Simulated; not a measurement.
# Random alloy of the tetragonal HfO2 with Si on Hf sites line, x = 0.1875 (96 atoms): geometry optimisation, part 3 of 4

How does random alloy of the tetragonal HfO2 with Si on Hf sites line, x = 0.1875 (96 atoms) relax, and what do bonds, charges and levels look like afterwards?

Kohn-Sham DFT, PBE, PAW (set soft_2), plane waves.

The cell: 26 Hf, 64 O and 6 Si. The host structure and its lattice constant were typed by rule, without a check against the phase diagram. Spin–orbit coupling is left out.

So far. Step 3 (Cell and atoms relaxed): The relaxation changed the energy by -267 meV/atom, and atoms moved by 0.44 Å r.m.s., 0.89 Å at most.

### Step 5. Single point at the relaxed geometry

The electronic structure is read at the final geometry, in a run of its own.

input.yaml reads:

```yaml
crystal:
  lattice:
    - [9.95927, 0.05067, -0.00887]
    - [0.05067, 10.20324, 0.04647]
    - [-0.00913, 0.04787, 10.61121]
  atoms:
    - { symbol: Hf, position: [0.23219, 0.36776, 0.13305] }
    - { symbol: Hf, position: [0.24608, 0.10788, 0.37486] }
    - { symbol: O, position: [0.08857, 0.02111, 0.06348] }
    - { symbol: O, position: [0.13713, 0.95282, 0.29809] }
    [... 86 atom lines left out ...]
    - { symbol: Hf, position: [0.52607, 0.63519, 0.63424] }
    - { symbol: Hf, position: [0.5113, 0.89718, 0.86141] }
    - { symbol: O, position: [0.88781, 0.77909, 0.55808] }
    - { symbol: O, position: [0.88864, 0.7315, 0.808] }
    - { symbol: O, position: [0.62716, 0.7534, 0.97677] }
    - { symbol: O, position: [0.62998, 0.78959, 0.71827] }
kpoints:
  mp_grid: { grid: [2, 2, 2] }
hamiltonian:
  xc: pbe
scf:
  occupations: { method: fermi_dirac, width: 0.025 }
output:
  forces: true
  stress: true
  populations: true
  dos:
    method: { smearing: { sigma: 0.08 } }
    de: 0.05
    projected: { site_lists: { Hf: [Hf], O: [O], Si: [Si] } }
  eigenvalues: true
  write_density: true
  write_potential: true
  volumetric_format: npy
```

Launch:

```sh
> dft run input.yaml --threads 6 --pin off --max-ram 102400MiB --backend cuda --events-out ev --progress --plain --runs-dir out
```

Numbers of over 12 decimals in the logs are rounded to 6 here.

Log:

```text
[...]
GPU FFT provider: cuFFT
GPU libraries: cuBLAS 13.8.2, cuFFT 12.4.0, cuSOLVER 12.3.4
Crystal: 96 atoms, lattice volume = 1078.227 Å³
Basis set: ecut = 420 eV, 21079 PW (Γ), exchange–correlation on 144×144×144 points (8 copies of the dense FFT grid, shifted against one another)
Bands: 651, of which v1, the nominal top of the filled ones, is band 542 counted from 1 (541 counted from 0)
Symmetry: 1 space group operations
[...]
k-points: 8
[...]
GPU buffer pool allocated for 373248 grid points (all kernels)
[...]
SCF iter   1: F=—  HF=-449039.565534 eV  |F-HF|=—  |Δ(HF+E_count)|=         —  Δρ=3.40e-3  dr2=1.35e-1  ethr=1.77e-3  ⟨swp⟩=6.0  Hψ=18348  notcnv=0  defer=576
[...]
SCF iter   9: F=-449039.571439 eV  HF=-449039.571439 eV  |F-HF|=3.67e-8  |Δ(HF+E_count)|=   1.75e-8  Δρ=2.79e-6  dr2=9.22e-8  ethr=9.23e-12  ⟨swp⟩=13.5  Hψ=43054  notcnv=0
SCF 1 converged in 9 iterations: F = -449039.571439 eV  dr2 = 9.22e-8
[...]
SCF converged after 9 iterations
Free energy (F): -449039.571439 eV
[...]
Internal energy: -449039.571439 eV  (E = F + TS)
E sigma→0 (E₀):  -449039.571439 eV
Fermi energy:    15.073025 eV
[...]
--- Forces (eV/Å), atoms counted from 1 ---
  atom   1  Hf    -0.00149510    -0.00130000    -0.00166764
  atom   2  Hf    -0.00497443     0.00350400     0.00202462
  atom   3  O      0.00018022     0.00468955    -0.00027224
  atom   4  O     -0.00141767     0.00126419    -0.00008042
  atom   5  O      0.00261668    -0.00112368     0.00045351
  atom   6  O      0.00091791    -0.00051575     0.00045532
  atom   7  Si     0.00052744     0.00276588     0.00078880
  atom   8  Hf     0.00094026    -0.00315186     0.00149799
  atom   9  O     -0.00090315    -0.00071077    -0.00067261
  atom  10  O     -0.00112728     0.00048593    -0.00089016
  atom  11  O      0.00072124    -0.00084009     0.00034272
  atom  12  O      0.00035202    -0.00229984    -0.00010413
  atom  13  Hf     0.00047012    -0.00069320     0.00141580
  atom  14  Si    -0.00396992    -0.00050555     0.00124041
[...]
atom  95  O      0.00191448    -0.00097161     0.00210816
  atom  96  O      0.00044656     0.00041361    -0.00234045
  max |Σ_I F_I| component: 1.58e-4 eV/Å
--- Stress (GPa, compression-positive) ---
        0.006858       0.005826      -0.000140
        0.005826       0.024364       0.012413
       -0.000139       0.012413       0.042423
  P = ⅓ Tr σ = 0.0245 GPa (0.245 kbar)
--- Band table (eV; the first three rows and the last of 8) ---
[...]
--- Löwdin populations: 96 sites ---
  site symbol       q [e]
     0     Hf     24.5023
     1     Hf     24.5153
     2      O      6.7244
[...]
95      O      6.6489
  spilling = 0.003451 (of n_electrons = 1084.000000)
```

It took 11 s on 1 × NVIDIA H100 80GB HBM3 with 6 threads of AMD EPYC 7R13 (Zen 3), shared host; peak memory 2.8 GiB.

That memory is the host's; the program planned up to 19.3 GiB on the GPU.

Numbers from this run:

| Property | Result |
| --- | --- |
| free energy | -449039.5714 eV |
| free energy per atom | -4677.4955 eV/atom |
| SCF cycles | 9 |
| pressure | 0.02455 GPa |
| r.m.s. force component | 0.00196 eV/Å |
| longest force | 0.00801 eV/Å |
| Fermi energy | 15.07 eV |
| gap (highest filled to lowest empty level) | 4.348 eV |
| spilling of the projection | 0.003451 |

Löwdin charges by element and coordination (they lack the spilled electrons, 0.039 e an atom on average):

```tsv
element	coordination	atoms	mean charge (e)	spread	least	most
Hf	all	26	1.46	0.0309	1.40	1.51
Hf	6	3	1.44	0.0172	1.41	1.45
Hf	7	14	1.45	0.0299	1.40	1.50
Hf	8	9	1.48	0.0237	1.42	1.51
O	all	64	-0.689	0.0432	-0.776	-0.624
O	2	2	-0.737	0.0123	-0.749	-0.724
O	3	40	-0.680	0.0453	-0.776	-0.624
O	4	22	-0.702	0.0342	-0.754	-0.647
Si	all	6	1.64	0.0093	1.63	1.66
```

Density of states as counts of states in windows of 1 eV (from the Fermi level), total and the larger projections:

```tsv
from (eV)	to (eV)	total	O p	Hf d
-10	-9	2.6	1.6	0.2
-9	-8	9.4	6.0	0.7
-8	-7	26.0	18.3	4.0
-7	-6	63.2	45.8	11.9
-6	-5	71.2	55.9	10.8
-5	-4	68.8	57.5	7.7
-4	-3	85.5	75.8	6.4
-3	-2	57.3	53.7	2.2
-2	2	0.0	0.0	0.0
2	3	32.2	3.5	26.4
3	4	61.7	6.6	49.1
4	5	53.6	6.7	37.3
```

Between -26 and -10 eV lie 492 more states.

The stored curve holds about 876 of the 1084 electrons; the rest, give or take the few that broadening carries across the Fermi level, lie in deeper levels below its range.

The levels nearest the highest filled one (over half full), pooled over k-points and spins:

```tsv
level less the highest filled one (eV)	occupation
-0.0354	2
-0.0218	2
-0.0144	2
-0.0141	2
-0.0064	2
0	2
4.35	0
4.37	0
4.38	0
4.38	0
4.39	0
4.40	0
```

Electrostatic potential energy in the ab plane at fractional z = 0.622, with atoms of Hf and Si within 0.2 Å of it. With pseudopotentials it is smooth inside the atoms' cores, unlike the true potential.

Values in eV, 13 rows by 16 columns, each cell a mean:
```
 18  18  15   2 -12  -4  11  17  18  17   9 -15 -23 -10  12  17
 19  18  13 -14 -24 -23   5  17  18  17   9 -17 -24 -12  12  18
 17  17  13   4 -10  -3  12  15  15  16  15   9   5   9   8  16
 -4   7  14  17  16  16  14   3  -8   1  14  17  18  17  11   3
-24 -15  12  18  19  18  11 -18 -24 -21   7  17  18  17   6 -22
-19  -4  14  18  18  18  14  -2 -16  -6  12  17  18  17  11 -11
 12  15  16  12   9  12  15  16  14  15  12   7   6  13  16  14
 18  18  12 -11 -22 -13  11  18  19  18  11 -19 -27  -4  16  18
 18  17  11 -13 -24 -16   9  16  17  17  13  -7 -15   1  14  18
  8  12  14  10   5   9  13   9   4  10  15  16  15  12  13  12
-23 -13  10  17  18  16  11 -15 -24 -17   9  17  18  18  12 -11
-24 -16  10  18  19  18  12 -12 -23 -15   9  16  17  16  10 -14
  5  10  16  16  15  16  15  12   8  11  14  11   7  12  14  10
```
Columns run along a (10.0 Å; values clipped at the 3rd and 97th percentile), rows up along b (10.2 Å). Atoms in or near the plane, at fractional coordinates: Hf at (0.27, 0.37), Hf at (0.28, 0.88), Hf at (0.01, 0.63), Si at (0.76, 0.39), Hf at (0.52, 0.15), Hf at (0.77, 0.91), Hf at (0.53, 0.64).

Valence density in the ab plane at fractional z = 0.622, with atoms of Hf and Si within 0.2 Å of it. It is the smooth field of the valence electrons, not physical close to the nuclei.

Ten steps, logarithmic in the rise over the least value, from '0' (0 e/Å³) to '9' (29 e/Å³), each cell a mean:
```
0011111332222100011256631000
0000125775311000001489862000
0000026997410000001479862100
0000126887310000001256532110
0011223454100000111112223321
0012221111100000111000123321
3322210000111244210000011222
8741100000012688620000000136
9962000000013799730000000158
9852000000002688631000000147
5421110000111244322110000024
1111110001221100122221011100
0001111222221000012221111100
0000125664211000001211111000
0001137997310000001110111000
0012137996300000112111222100
0112224564100000122111233210
0111101121110011111100123210
4421000011211355310000011112
8862000011113798630000000036
9973000000114799730000000037
7752000000012577520000000025
3321100000011233211100000012
0111110000122110111112110000
```
Columns run along a (10.0 Å), rows up along b (10.2 Å). Atoms in or near the plane, at fractional coordinates: Hf at (0.27, 0.37), Hf at (0.28, 0.88), Hf at (0.01, 0.63), Si at (0.76, 0.39), Hf at (0.52, 0.15), Hf at (0.77, 0.91), Hf at (0.53, 0.64).

Mean Löwdin charges: Hf +1.46, O -0.69, Si +1.64 e (they miss 0.35 % of the electrons, so they add up to more than the cell's charge). The largest share in the top eV of filled states is O p (94 % of the projected weight), and in the lowest eV of empty states Hf d (83 % of the projected weight).

A closer look about O3, which has 2 bonded neighbours where the commonest count for O is 3: 14 atoms, nearest first, numbered in the order of the input, with positions taken from that point.

```tsv
atom	x	y	z	distance (Å)	bonds	Löwdin charge (e)
O3	0.00	0.00	0.00	0.00	2	-0.72
Si7	-0.92	0.94	0.95	1.62	4	1.63
Hf25	1.20	-1.45	0.68	2.00	7	1.50
O47	0.13	-2.13	-1.35	2.53	3	-0.71
O12	0.21	1.96	1.67	2.58	4	-0.75
O4	0.48	-0.68	2.49	2.62	3	-0.64
O65	-2.31	-0.92	-0.93	2.65	3	-0.72
O57	-1.96	1.85	0.02	2.70	3	-0.74
O54	-1.98	0.00	1.86	2.72	4	-0.75
O23	0.84	2.47	-1.21	2.88	3	-0.72
Si44	-1.30	-1.65	-2.04	2.93	4	1.66
O6	2.61	-0.01	1.41	2.97	3	-0.68
Si14	1.78	1.39	-2.14	3.11	4	1.64
O17	2.81	0.36	-1.32	3.12	3	-0.75
```

The column of bonds counts only the pairs O-Hf within 2.82 Å, O-Si within 2.12 Å; other neighbours, such as metal atoms beside each other in a compound, aren't counted, and periodic images can show an atom twice.

### Step 6. K-mesh 3×3×3

A denser mesh tests the sampling of the Brillouin zone.

Edit input.yaml of step 5 so:

```diff
@@ -8,3 +8,3 @@
 kpoints:
-  mp_grid: { grid: [2, 2, 2] }
+  mp_grid: { grid: [3, 3, 3] }
 hamiltonian:
@@ -22,4 +22 @@
   eigenvalues: true
-  write_density: true
-  write_potential: true
-  volumetric_format: npy
```

Log:

```text
[...]
GPU FFT provider: cuFFT
GPU libraries: cuBLAS 13.8.2, cuFFT 12.4.0, cuSOLVER 12.3.4
Crystal: 96 atoms, lattice volume = 1078.227 Å³
Basis set: ecut = 420 eV, 21079 PW (Γ), exchange–correlation on 144×144×144 points (8 copies of the dense FFT grid, shifted against one another)
Bands: 651, of which v1, the nominal top of the filled ones, is band 542 counted from 1 (541 counted from 0)
Symmetry: 1 space group operations
[...]
k-points: 14 of 27 (time reversal used)
[...]
GPU buffer pool allocated for 373248 grid points (all kernels)
[...]
SCF iter   1: F=—  HF=-449039.564951 eV  |F-HF|=—  |Δ(HF+E_count)|=         —  Δρ=3.40e-3  dr2=1.35e-1  ethr=1.77e-3  ⟨swp⟩=6.0  Hψ=32055  notcnv=0  defer=1025
[...]
SCF iter   8: F=—  HF=-449039.571379 eV  |F-HF|=—  |Δ(HF+E_count)|=   2.71e-6  Δρ=1.23e-5  dr2=1.38e-6  ethr=3.21e-10  ⟨swp⟩=2.0  Hψ=15287  notcnv=0  defer=1401
SCF iter   9: F=-449039.571379 eV  HF=-449039.571379 eV  |F-HF|=3.62e-8  |Δ(HF+E_count)|=   2.75e-8  Δρ=2.80e-6  dr2=9.25e-8  ethr=9.23e-12  ⟨swp⟩=9.8  Hψ=44028  notcnv=0
SCF 1 converged in 9 iterations: F = -449039.571379 eV  dr2 = 9.25e-8
[...]
SCF converged after 9 iterations
Free energy (F): -449039.571379 eV
[...]
Internal energy: -449039.571379 eV  (E = F + TS)
E sigma→0 (E₀):  -449039.571379 eV
Fermi energy:    15.073956 eV
[...]
Σ components = -449039.571379   (vs F -449039.571379, Δ=0.00e0)
--- Forces (eV/Å), atoms counted from 1 ---
  atom   1  Hf    -0.00151809    -0.00127379    -0.00173848
  atom   2  Hf    -0.00499670     0.00342849     0.00201468
  atom   3  O      0.00020774     0.00473916    -0.00036326
  atom   4  O     -0.00149168     0.00134193    -0.00004675
[...]
atom  96  O      0.00032017     0.00034240    -0.00219120
  max |Σ_I F_I| component: 1.55e-4 eV/Å
--- Stress (GPa, compression-positive) ---
        0.007888       0.005445       0.000080
        0.005446       0.025506       0.012315
        0.000081       0.012316       0.041993
  P = ⅓ Tr σ = 0.0251 GPa (0.251 kbar)
--- Band table (eV; the first three rows and the last of 14) ---
[...]
--- Löwdin populations: 96 sites ---
  site symbol       q [e]
     0     Hf     24.5023
     1     Hf     24.5153
     2      O      6.7244
[...]
95      O      6.6489
  spilling = 0.003451 (of n_electrons = 1084.000000)
```

Elapsed: 20 s, on 1 × NVIDIA H100 80GB HBM3 with 6 threads; peak memory 2.9 GiB; 53 s of CPU time.

That memory is the host's; the program planned up to 30.9 GiB on the GPU.

Geometry and reference: those of the single point at the relaxed geometry.

Forces differ from those of the single point at the relaxed geometry by 0.07 meV/Å r.m.s. It took 20 s and 9 cycles; the reference's time can't be set against it, since the two runs asked for unlike analyses.

### Step 7. Coarser k-mesh (Γ alone)

 Besides, the k-mesh goes from 2×2×2 to 1×1×1.

Edit input.yaml of step 6 so:

```diff
@@ -8,3 +8,3 @@
 kpoints:
-  mp_grid: { grid: [3, 3, 3] }
+  mp_grid: { grid: [1, 1, 1] }
 hamiltonian:
```

Log:

```text
[...]
GPU FFT provider: cuFFT
GPU libraries: cuBLAS 13.8.2, cuFFT 12.4.0, cuSOLVER 12.3.4
Crystal: 96 atoms, lattice volume = 1078.227 Å³
Basis set: ecut = 420 eV, 21079 PW (Γ), exchange–correlation on 144×144×144 points (8 copies of the dense FFT grid, shifted against one another)
Bands: 651, of which v1, the nominal top of the filled ones, is band 542 counted from 1 (541 counted from 0)
Symmetry: 1 space group operations
[...]
k-points: 1
[...]
GPU buffer pool allocated for 373248 grid points (all kernels)
[...]
SCF iter   1: F=—  HF=-449039.279735 eV  |F-HF|=—  |Δ(HF+E_count)|=         —  Δρ=3.41e-3  dr2=1.37e-1  ethr=1.77e-3  ⟨swp⟩=6.0  Hψ=2298  notcnv=0  defer=72
[...]
SCF iter   8: F=—  HF=-449039.284553 eV  |F-HF|=—  |Δ(HF+E_count)|=   2.95e-6  Δρ=1.35e-5  dr2=1.63e-6  ethr=3.28e-10  ⟨swp⟩=2.0  Hψ=1093  notcnv=0  defer=100
SCF iter   9: F=-449039.284553 eV  HF=-449039.284553 eV  |F-HF|=4.90e-8  |Δ(HF+E_count)|=   1.11e-7  Δρ=2.75e-6  dr2=9.13e-8  ethr=9.23e-12  ⟨swp⟩=9.0  Hψ=3165  notcnv=0
SCF 1 converged in 9 iterations: F = -449039.284553 eV  dr2 = 9.13e-8
[...]
SCF converged after 9 iterations
Free energy (F): -449039.284553 eV
[...]
Internal energy: -449039.284553 eV  (E = F + TS)
E sigma→0 (E₀):  -449039.284553 eV
Fermi energy:    15.070351 eV
[...]
Σ components = -449039.284553   (vs F -449039.284553, Δ=0.00e0)
--- Forces (eV/Å), atoms counted from 1 ---
  atom   1  Hf    -0.01274110     0.00924139    -0.00473127
  atom   2  Hf    -0.01542791     0.01119136    -0.00078628
  atom   3  O      0.00030354     0.00255376    -0.00836337
  atom   4  O      0.01597331    -0.00003719    -0.00768265
[...]
atom  96  O      0.00026547     0.03159170    -0.01235400
  max |Σ_I F_I| component: 1.67e-4 eV/Å
--- Stress (GPa, compression-positive) ---
       -0.043562      -0.019631       0.008016
       -0.019631      -0.015017       0.023986
        0.008017       0.023987       0.209721
  P = ⅓ Tr σ = 0.0504 GPa (0.504 kbar)
--- Band table (eV) ---
[...]
--- Löwdin populations: 96 sites ---
  site symbol       q [e]
     0     Hf     24.4978
     1     Hf     24.5106
     2      O      6.7244
[...]
95      O      6.6506
  spilling = 0.003455 (of n_electrons = 1084.000000)
```

It took 6.9 s on 1 × NVIDIA H100 80GB HBM3 with 6 threads; peak memory 1.2 GiB; 4.5 s of CPU time.

That memory is the host's; the program planned up to 4.4 GiB on the GPU.

Geometry and reference: those of the single point at the relaxed geometry.

Forces differ from those of the single point at the relaxed geometry by 10 meV/Å r.m.s.; the energy by +3.0 meV/atom, the pressure by +0.026 GPa and the gap by -0.0051 eV.

[end of part 3 of 4]

[Logs are printed without paths, hosts, clocks, repeated set-up lines and the standing remarks that a program may print on its own settings, such as how far it seeks lower states.]

[Hosts, paths, dates, database ids (printed as entryN), source tags and the programs' standing remarks are cut or masked in the printed files.]
